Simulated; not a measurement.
# Br on W(110): change of the work function, part 3 of 5

How does Br on the longbridge site change the work function of W(110) as the layer fills?

Plane-wave DFT, LDA, built-in PAW.

So far, work function, upper face (eV): step 2 (the clean slab) 5.05; step 3 (37 atoms, coverage 0.111 ML, cell 3x3) 4.64.

**4. Adsorbate added, k-mesh 6×6×1, coverage 0.25 ML**

System of this step: W16Br (Br/W(110)). The cell holds 17 atoms: 16 W and 1 Br. Its edges and angles: a = 5.473 Å, b = 5.473 Å, c = 27.063 Å, α = 90.0°, β = 90.0°, γ = 70.5°. Vacuum lies along c.

Another coverage, to see how the dipoles act on each other as their distance changes.

input.yaml reads:

```yaml
crystal:
  lattice:
    - [4.468914857, -3.16, 0.0]
    - [4.468914857, 3.16, 0.0]
    - [0.0, 0.0, 27.0633793813]
  atoms:
    - { symbol: W, position: [0.0, 0.0, 0.3325527043] }
    - { symbol: W, position: [0.25, 0.25, 0.4151165777] }
    - { symbol: W, position: [0.0, 0.0, 0.4964856694] }
    - { symbol: W, position: [0.25, 0.25, 0.5749155907] }
    - { symbol: W, position: [0.0, 0.5, 0.3325527043] }
    - { symbol: W, position: [0.25, 0.75, 0.4151165777] }
    - { symbol: W, position: [0.0, 0.5, 0.4964856694] }
    - { symbol: W, position: [0.25, 0.75, 0.5749155907] }
    - { symbol: W, position: [0.5, 0.0, 0.3325527043] }
    - { symbol: W, position: [0.75, 0.25, 0.4151165777] }
    - { symbol: W, position: [0.5, 0.0, 0.4964856694] }
    - { symbol: W, position: [0.75, 0.25, 0.5749155907] }
    - { symbol: W, position: [0.5, 0.5, 0.3325527043] }
    - { symbol: W, position: [0.75, 0.75, 0.4151165777] }
    - { symbol: W, position: [0.5, 0.5, 0.4964856694] }
    - { symbol: W, position: [0.75, 0.75, 0.5749155907] }
    - { symbol: Br, position: [0.0, 0.0, 0.6674472957] }
kpoints:
  mp_grid: { grid: [6, 6, 1] }
hamiltonian:
  xc: lda
scf:
  occupations: { method: fermi_dirac, width: 0.1 }
  convergence: { dr2_threshold: 1.0e-08 }
efield:
  axis: 3
  dipole_correction: true
  ramp_position: 0.97
  ramp_width: 0.06
relax:
  f_tol: 0.02
  max_steps: 60
  constraints: [{ sites: [0, 1, 4, 5, 8, 9, 12, 13] }]
output:
  bader: true
  dos: { projected: true, e_range: [-8, 4] }
  write_potential: true
  write_density: true
  volumetric_format: npy
  elf: true
```

Run with:

```console
> dft run input.yaml --threads 4 --pin off --max-ram 12288MiB --backend cpu --events-out ev --progress --plain --runs-dir out
```

Numbers of over 12 decimals in the logs are rounded to 6 here.

The program printed:

```text
[...]
Crystal: 17 atoms, lattice volume = 764.366 Å³
Basis set: ecut = 420 eV, 14935 PW (Γ)
Bands: 139, of which v1, the nominal top of the filled ones, is band 116 counted from 1 (115 counted from 0)
Symmetry: 4 space group operations
[...]
k-points: 13 of 36
[...]
SCF iter   1: F=—  HF=-164760.712846 eV  |F-HF|=—  |Δ(HF+E_count)|=         —  Δρ=1.04e-2  dr2=9.68e0  ethr=1.77e-3  p=0.029 e·Å  D=6.98e-3 V/Å  ΔV_dip=-0.19 eV  dr2_dipole=3.63e-2  V_vac-E_F(+/−)=5.18/5.37 eV  ⟨swp⟩=10.5  Hψ=9454  notcnv=0
[...]
SCF iter  10: F=-164760.243214 eV  HF=-164760.243214 eV  |F-HF|=7.57e-10  |Δ(HF+E_count)|=   9.90e-9  Δρ=5.07e-7  dr2=3.51e-9  ethr=4.33e-12  p=-0.002 e·Å  D=-4.66e-4 V/Å  ΔV_dip=0.01 eV  dr2_dipole=1.62e-10  V_vac-E_F(+/−)=5.19/5.17 eV  ⟨swp⟩=13.3  Hψ=14805  notcnv=0
SCF 1 converged in 10 iterations: F = -164760.243214 eV  dr2 = 3.51e-9
[...]
relax step   1: F+E_penalty+E_count = -164760.24321368 eV  Δ(F+E_penalty+E_count) = +0.000e0 eV  max|allowed force component| = 1.767e0 eV/Å  Δτ_max = 0.0000 Å  (10 SCF iters, accepted)
[...]
SCF iter   9: F=-164760.581270 eV  HF=-164760.581270 eV  |F-HF|=1.34e-9  |Δ(HF+E_count)|=   3.43e-8  Δρ=6.85e-7  dr2=6.08e-9  ethr=4.33e-12  p=0.073 e·Å  D=1.72e-2 V/Å  ΔV_dip=-0.47 eV  dr2_dipole=4.58e-11  V_vac-E_F(+/−)=4.70/5.17 eV  ⟨swp⟩=13.0  Hψ=14711  notcnv=0
SCF 2 converged in 9 iterations: F = -164760.581270 eV  dr2 = 6.08e-9
relax step   2: F+E_penalty+E_count = -164760.58127004 eV  Δ(F+E_penalty+E_count) = -3.381e-1 eV  max|allowed force component| = 1.099e0 eV/Å  Δτ_max = 0.1948 Å  (9 SCF iters, accepted)
SCF iter   1: F=—  HF=-164760.774087 eV  |F-HF|=—  |Δ(HF+E_count)|=         —  Δρ=3.54e-3  dr2=6.86e-1  ethr=1.71e-3  p=0.073 e·Å  D=1.72e-2 V/Å  ΔV_dip=-0.47 eV  dr2_dipole=3.02e-1  V_vac-E_F(+/−)=4.67/5.14 eV  ⟨swp⟩=5.6  Hψ=4486  notcnv=0
[...]
SCF iter   9: F=-164760.715242 eV  HF=-164760.715242 eV  |F-HF|=2.33e-10  |Δ(HF+E_count)|=   8.03e-8  Δρ=5.46e-7  dr2=3.07e-9  ethr=4.33e-12  p=0.131 e·Å  D=3.11e-2 V/Å  ΔV_dip=-0.84 eV  dr2_dipole=3.51e-11  V_vac-E_F(+/−)=4.33/5.17 eV  ⟨swp⟩=12.4  Hψ=14466  notcnv=0
SCF 3 converged in 9 iterations: F = -164760.715242 eV  dr2 = 3.07e-9
[...]
relax step   3: F+E_penalty+E_count = -164760.71524156 eV  Δ(F+E_penalty+E_count) = -1.340e-1 eV  max|allowed force component| = 2.167e-1 eV/Å  Δτ_max = 0.1992 Å  (9 SCF iters, accepted)
[...]
relax step   4: F+E_penalty+E_count = -164760.72360018 eV  Δ(F+E_penalty+E_count) = -8.359e-3 eV  max|allowed force component| = 2.718e-1 eV/Å  Δτ_max = 0.0953 Å  (8 SCF iters, accepted)
[...]
relax step   5: F+E_penalty+E_count = -164760.73262641 eV  Δ(F+E_penalty+E_count) = -9.026e-3 eV  max|allowed force component| = 2.323e-2 eV/Å  Δτ_max = 0.0284 Å  (8 SCF iters, accepted)
SCF iter   1: F=—  HF=-164760.731953 eV  |F-HF|=—  |Δ(HF+E_count)|=         —  Δρ=1.32e-4  dr2=1.43e-4  ethr=1.07e-6  p=0.145 e·Å  D=3.44e-2 V/Å  ΔV_dip=-0.93 eV  dr2_dipole=2.65e-6  V_vac-E_F(+/−)=4.24/5.17 eV  ⟨swp⟩=2.7  Hψ=2984  notcnv=0
[...]
SCF iter   6: F=-164760.732703 eV  HF=-164760.732703 eV  |F-HF|=7.86e-10  |Δ(HF+E_count)|=   5.68e-9  Δρ=3.59e-7  dr2=2.43e-9  ethr=4.33e-12  p=0.146 e·Å  D=3.45e-2 V/Å  ΔV_dip=-0.93 eV  dr2_dipole=1.78e-10  V_vac-E_F(+/−)=4.24/5.17 eV  ⟨swp⟩=11.8  Hψ=13766  notcnv=0
SCF 6 converged in 6 iterations: F = -164760.732703 eV  dr2 = 2.43e-9
relax step   6: F+E_penalty+E_count = -164760.73270346 eV  Δ(F+E_penalty+E_count) = -7.705e-5 eV  max|allowed force component| = 5.615e-3 eV/Å  Δτ_max = 0.0030 Å  (6 SCF iters, accepted)
[...]
SCF converged after 6 iterations
Free energy (F): -164760.732703 eV
[...]
Internal energy: -164760.368472 eV  (E = F + TS)
E sigma→0 (E₀):  -164760.550588 eV
Entropy (-TS):   -0.364232 eV (-21.425 meV/atom)
Fermi energy:    4.702081 eV
Dipole field:    D = 0.034482 V/Å  (p = 0.145655 e·Å, saw-weighted, corrected)
Work function:   Φ+ = 4.2364 eV   Φ− = 5.1696 eV
[...]
--- Forces (eV/Å), atoms counted from 1 ---
  atom   1  W      0.00000000     0.00000000     0.78845143
  atom   2  W     -0.03542685    -0.00000000    -1.02213874
  atom   3  W      0.00000000     0.00000000     0.00561456
  atom   4  W      0.00296426    -0.00000000     0.00103397
  atom   5  W      0.00000000     0.00000000     1.00521982
  atom   6  W      0.00000000    -0.01591159    -0.81561136
  atom   7  W      0.00000000     0.00000000    -0.00122210
  atom   8  W      0.00000000     0.00109104    -0.00193699
  atom   9  W      0.00000000     0.00000000     1.00521982
  atom  10  W      0.00000000     0.01591159    -0.81561136
  atom  11  W      0.00000000    -0.00000000    -0.00122210
  atom  12  W      0.00000000    -0.00109104    -0.00193699
  atom  13  W      0.00000000     0.00000000     0.87606561
  atom  14  W      0.03542685    -0.00000000    -1.02213874
  atom  15  W      0.00000000    -0.00000000    -0.00147386
  atom  16  W     -0.00296426     0.00000000     0.00103397
  atom  17  Br     0.00000000    -0.00000000    -0.00060902
  max |Σ_I F_I| component: 1.26e-3 eV/Å
--- Band table (eV; the first three rows and the last of 13) ---
  k-point 0: bands = [... 112 lower, 5.3873, 5.4000, 5.4064, 5.5353, 5.5983, 5.7033, 5.7567, 6.1616, ... 19 higher]
  k-point 1: bands = [... 112 lower, 4.8531, 4.9577, 4.9963, 5.3396, 5.5251, 5.6384, 5.8271, 5.9535, ... 19 higher]
  k-point 2: bands = [... 112 lower, 4.1462, 4.3411, 4.5879, 4.7991, 4.9960, 5.2501, 5.2883, 5.4928, ... 19 higher]
  k-point 12: bands = [... 112 lower, 3.8564, 3.8589, 3.9769, 4.0330, 4.1168, 4.1646, 4.4885, 4.5320, ... 19 higher]
--- Relaxed structure (6 steps of the walk, 6 accepted, 0 SCFs on fresh bases) ---
  F+E_penalty+E_count = -164760.73270346 eV   max|allowed force component| = 5.615e-3 eV/Å
  atoms:
    - { symbol: W, position: [0.0, 0.0, 0.3325527043] }
    - { symbol: W, position: [0.25, 0.25, 0.415117] }
    - { symbol: W, position: [1.238877673842686e-19, -1.238877673842686e-19, 0.495964] }
    - { symbol: W, position: [0.253016, 0.253016, 0.576006] }
    - { symbol: W, position: [2.7755575615628914e-17, 0.5, 0.3325527043] }
    - { symbol: W, position: [0.25, 0.75, 0.415117] }
    - { symbol: W, position: [2.7755575615628914e-17, 0.5, 0.497225] }
    - { symbol: W, position: [0.255334, 0.744666, 0.574911] }
    - { symbol: W, position: [0.5, 2.7755575615628914e-17, 0.3325527043] }
    - { symbol: W, position: [0.75, 0.25, 0.415117] }
    - { symbol: W, position: [0.5, 2.7755575615628914e-17, 0.497225] }
    - { symbol: W, position: [0.744666, 0.255334, 0.574911] }
    - { symbol: W, position: [0.5, 0.5, 0.3325527043] }
    - { symbol: W, position: [0.75, 0.75, 0.415117] }
    - { symbol: W, position: [0.5, 0.5, 0.495135] }
    - { symbol: W, position: [0.746984, 0.746984, 0.576006] }
    - { symbol: Br, position: [4.060390113002133e-18, -4.060390113002133e-18, 0.650366] }
--- Bader charges: 17 sites ---
  site symbol  charge [e]  shift [e]
     0      W     -0.0588     0.0000
     1      W      0.0488     0.0000
     2      W      0.0610     0.0000
     3      W      0.0354     0.0000
     4      W     -0.0508     0.0000
     5      W      0.0493     0.0000
     6      W      0.0802     0.0000
     7      W      0.0958     0.0003
     8      W     -0.0508     0.0000
     9      W      0.0493     0.0000
    10      W      0.0803     0.0000
    11      W      0.0959     0.0003
    12      W     -0.0522     0.0000
    13      W      0.0487     0.0000
    14      W      0.0157     0.0000
    15      W      0.0353     0.0000
    16     Br     -0.4831     0.0006
  estimated error of the sums over rays = 7.8e-4 e
```

It took 5.2 min on 4 threads of Arm Neoverse V1, shared host; peak memory 2.9 GiB; 20 min of CPU time.

The steps of the relaxation:

| step | energy less that of the first step (eV) | largest force component (eV/Å) |
| --- | --- | --- |
| 1 | 0.0000 | 1.7670 |
| 2 | -0.3381 | 1.0986 |
| 3 | -0.4720 | 0.2167 |
| 4 | -0.4804 | 0.2718 |
| 5 | -0.4894 | 0.0232 |
| 6 | -0.4895 | 0.0056 |

The run keeps the 4 symmetry operations that it works with, so distortions that break them were not tested.

The atoms that moved most (Å):

| atom | dx | dy | dz | length |
| --- | --- | --- | --- | --- |
| Br17 | 0.000 | 0.000 | -0.462 | 0.462 |
| W4 | 0.027 | 0.000 | 0.029 | 0.040 |
| W16 | -0.027 | 0.000 | 0.029 | 0.040 |
| W15 | 0.000 | 0.000 | -0.037 | 0.037 |
| W12 | 0.000 | 0.034 | 0.000 | 0.034 |
| W8 | 0.000 | -0.034 | 0.000 | 0.034 |
| W7 | 0.000 | 0.000 | 0.020 | 0.020 |
| W11 | 0.000 | 0.000 | 0.020 | 0.020 |

Final coordinates:

```cif
data_structure
_symmetry_space_group_name_H-M 'P 1'
_symmetry_Int_Tables_number 1
_cell_length_a 5.4733
_cell_length_b 5.4733
_cell_length_c 27.0634
_cell_angle_alpha 90.000
_cell_angle_beta 90.000
_cell_angle_gamma 70.529
_cell_volume 764.37
loop_
_atom_site_label
_atom_site_type_symbol
_atom_site_fract_x
_atom_site_fract_y
_atom_site_fract_z
_atom_site_occupancy
W1 W 0.00000 0.00000 0.33255 1
W2 W 0.25000 0.25000 0.41512 1
W3 W 0.00000 0.00000 0.49596 1
W4 W 0.25302 0.25302 0.57601 1
W5 W 0.00000 0.50000 0.33255 1
W6 W 0.25000 0.75000 0.41512 1
W7 W 0.00000 0.50000 0.49722 1
W8 W 0.25533 0.74467 0.57491 1
W9 W 0.50000 0.00000 0.33255 1
W10 W 0.75000 0.25000 0.41512 1
W11 W 0.50000 0.00000 0.49722 1
W12 W 0.74467 0.25533 0.57491 1
W13 W 0.50000 0.50000 0.33255 1
W14 W 0.75000 0.75000 0.41512 1
W15 W 0.50000 0.50000 0.49514 1
W16 W 0.74698 0.74698 0.57601 1
Br17 Br 0.00000 0.00000 0.65037 1
```

This step gave:

```yaml
energy_at_zero_smearing: -164760.5506 eV
work_function_upper_face: 4.236 eV
work_function_lower_face: 5.170 eV
dipole_along_the_normal: 0.1457 e·Å
step_between_the_vacuum_levels: -0.9332 eV
```

The density of states has structure finer than the step of the table below, so its rows give means over 0.5 eV, whole bins alone (the curve runs from -8 to 1.86 eV). Peaks (eV: height): -4.66: 26.0, -3.19: 28.3, -3.07: 24.6, -2.98: 33.1, -2.80: 25.9, -2.65: 27.5, -2.14: 27.6.

Density of states against energy, zero at the Fermi level; means over each step:

| energy (eV) | density of states (states/eV a cell) |
| --- | --- |
| -7.5 | 2.16 |
| -7.0 | 2.43 |
| -6.5 | 5.10 |
| -6.0 | 11.5 |
| -5.5 | 12.9 |
| -5.0 | 12.3 |
| -4.5 | 17.4 |
| -4.0 | 12.2 |
| -3.5 | 15.0 |
| -3.0 | 22.4 |
| -2.5 | 20.6 |
| -2.0 | 21.1 |
| -1.5 | 18.3 |
| -1.0 | 12.2 |
| -0.5 | 10.9 |
| 0.0 | 11.3 |
| 0.5 | 14.0 |
| 1.0 | 16.8 |
| 1.5 | 19.9 |

Projected DOS per atom over height of the atomic layer and energy from the Fermi level. Layers: W4 W4 W4 W4 Br from below.

Ten even steps from '_' (0.04 states/eV) to '@' (2.32 states/eV), each cell a mean:
```
==++==++..
========__
==----==__
==::..--__
--....--__
==....--__
==....==__
##--::++__
**====++__
++++==++__
++++++++__
--**##--__
::::--::..
::--------
--====----
..====..==
..----::@@
..::--::@@
__......**
________..
__________
__________
```
Columns: height of the atomic layer (Å) from 9 to 17.6; rows upwards: energy from the Fermi level (eV) from -7.96 to 1.84.

Electrostatic potential energy in the ca plane at fractional y = 0.000, with atoms of W and Br within 0.2 Å of it. With pseudopotentials it is smooth inside the atoms' cores, unlike the true potential.

Values in eV, 8 rows by 16 columns, each cell a mean:
```
-50 -12   4   3 -36 -35   3   3 -24 -44   5   9   9   9   9   9
 -6   3   2   4  -3  -2   4   2   3   1   8   9   9   9   9   9
-16   0   2   4  -9 -10   4   3   7   9   9   9   9   9   9   9
-58 -16   4   3 -42 -44   3   6   8   9   9   9   9   9   9   9
-50 -12   4   3 -34 -37   3   5   8   9   9   9   9   9   9   9
 -6   3   2   4  -2  -3   4   3   7   8   9   9   9   9   9   9
-16   0   2   3 -10  -9   4   2  -2  -9   7   9   9   9   9   9
-58 -16   4   2 -43 -42   3   4 -31 -53   4   9   9   9   9   9
```
Columns run along c (16.0 Å, from fractional 0.32 to 0.91 of the cell; values clipped at the 3rd and 97th percentile), rows up along a (5.5 Å). Atoms in or near the plane, at fractional coordinates: W at (0.33, 0.00), W at (0.50, 0.00), W at (0.33, 0.50), W at (0.50, 0.50), Br at (0.65, 0.00).

ELF in the ca plane at fractional y = 0.000, with atoms of W and Br within 0.2 Å of it. It is the smooth field of the valence electrons, not physical close to the nuclei.

Values, 8 rows by 16 columns, each cell a mean:
```
0.58 0.40 0.37 0.37 0.49 0.48 0.38 0.30 0.63 0.57 0.70 0.13 0.00 0.00 0.00 0.00
0.37 0.38 0.37 0.42 0.35 0.34 0.40 0.34 0.50 0.74 0.44 0.05 0.00 0.00 0.00 0.00
0.43 0.35 0.36 0.40 0.35 0.35 0.38 0.40 0.24 0.17 0.07 0.01 0.00 0.00 0.00 0.00
0.48 0.43 0.39 0.38 0.49 0.48 0.37 0.41 0.31 0.04 0.00 0.00 0.00 0.00 0.00 0.00
0.58 0.39 0.37 0.37 0.48 0.49 0.37 0.40 0.29 0.05 0.01 0.00 0.00 0.00 0.00 0.00
0.37 0.38 0.37 0.42 0.35 0.34 0.39 0.40 0.27 0.32 0.15 0.01 0.00 0.00 0.00 0.00
0.43 0.36 0.36 0.40 0.36 0.35 0.39 0.32 0.61 0.81 0.54 0.08 0.00 0.00 0.00 0.00
0.48 0.43 0.39 0.38 0.49 0.48 0.38 0.31 0.56 0.42 0.73 0.14 0.00 0.00 0.00 0.00
```
Columns run along c (16.0 Å, from fractional 0.32 to 0.91 of the cell), rows up along a (5.5 Å). Atoms in or near the plane, at fractional coordinates: W at (0.33, 0.00), W at (0.50, 0.00), W at (0.33, 0.50), W at (0.50, 0.50), Br at (0.65, 0.00).

Valence density in the ca plane at fractional y = 0.000, with atoms of W and Br within 0.2 Å of it. It is the smooth field of the valence electrons, not physical close to the nuclei.

Ten even steps from '0' (0.0 e/Å³) to '9' (5.1 e/Å³), each cell a mean:
```
99831000000289951000001211210000000000000000
46410000000136520000000122100000000000000000
11100000000011100000000011000000000000000000
00000000000000000000000000000000000000000000
11100000000011100000000000000000000000000000
46410000000136520000000000000000000000000000
99941000000279951000000000000000000000000000
98941000000388961000000000000000000000000000
79720000000158841000000000000000000000000000
23210000000013210000000000000000000000000000
01000000000000000000000000000000000000000000
01000000000001000000000000000000000000000000
23210000000023210000000111100000000000000000
79720000000269831000001121210000000000000000
98941000000398961000001210110000000000000000
```
Columns run along c (16.0 Å, from fractional 0.32 to 0.91 of the cell), rows up along a (5.5 Å). Atoms in or near the plane, at fractional coordinates: W at (0.33, 0.00), W at (0.50, 0.00), W at (0.33, 0.50), W at (0.50, 0.50), Br at (0.65, 0.00).

The relaxation took 6 steps and lowered the energy by 0.49 eV; the largest force on the free atoms ends at 0.0056 eV/Å.

By hand: a sheet of dipoles makes a step −p/(ε₀A) in the electron's potential. With e/ε₀ = 180.95 V·Å, p = 0.1457 e·Å and A = 28.24 Å², that is −180.95 × (0.1457) / 28.24 = -0.933 eV, and the two vacuum levels of the run differ by -0.933 eV.

The covered face has 4.24 eV, -0.81 eV against the clean one; the bare back face has moved by -0.01 eV, a measure of how thin the slab is.

(Part 3 of 5 ends here.)

[Logs are printed without paths, hosts, clocks, repeated set-up lines and the standing remarks that a program may print on its own settings, such as how far it seeks lower states.]

[Hosts, paths, dates, database ids (printed as entryN), source tags and the programs' standing remarks are cut or masked in the printed files.]

[Maps of the electrostatic potential energy from the program leave out the sawtooth potential of an applied field or a dipole correction, so their vacuum need not be flat; planar profiles and work functions include it.]
